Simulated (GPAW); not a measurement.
Planning a run of GPAW 26.7.0 on CdBr2 (2H monolayer). The input:

```python
import json
import numpy as np
from gpaw.mpi import world
from gpaw.response.g0w0 import G0W0

gw = G0W0('full.gpw',
    filename='gw',
    kpts=[0],
    bands=(11, 15),
    ecut=24,
    nbands=47,
    truncation='2D',
    integrate_gamma='sphere',
    q0_correction=True,
    frequencies={'type': 'nonlinear', 'domega0': 0.15, 'omega2': 15.0},
    eta=0.1,
    nblocksmax=True)
gw.calculate()
res = {mode: {k: v for k, v in r.items() if k != 'sigma_eskwn'}
       for mode, r in gw.all_results.items()}

if world.rank == 0:
    with open('result.json', 'w') as f:
        json.dump(res, f, default=lambda x: x.tolist())
```

```sh
mpirun -n 8 gpaw python run.py
```

The stored states that it reads are on a 9×9×1 mesh. The cell holds 3 atoms: 1 Cd and 2 Br. Cell: a = 3.761 Å, b = 3.761 Å, c = 14.400 Å, α = 90.0°, β = 90.0°, γ = 120.0°. Vacuum lies along c.

Q: How long will it take on 8 MPI ranks of Arm Neoverse V1, shared host, and how much memory?

It took 42 s; on shared hardware allow 21 s to 84 s. Peak host memory was 2.4 GiB.

The screening grows as filled bands × empty bands × pairs of k points, times the square of the screening basis for the matrix.

[Paths, hosts, dates, memory and timing lines, banners, echoed tables and standing remarks are left out of the program output.]

[Logs are printed without paths, hosts, clocks, repeated set-up lines and the standing remarks that a program may print on its own settings, such as how far it seeks lower states.]

[Runs of the session that timed out or met a known fault of the program may be left out.]

[Hosts, paths, dates, database ids (printed as entryN), source tags and the programs' standing remarks are cut or masked in the printed files.]
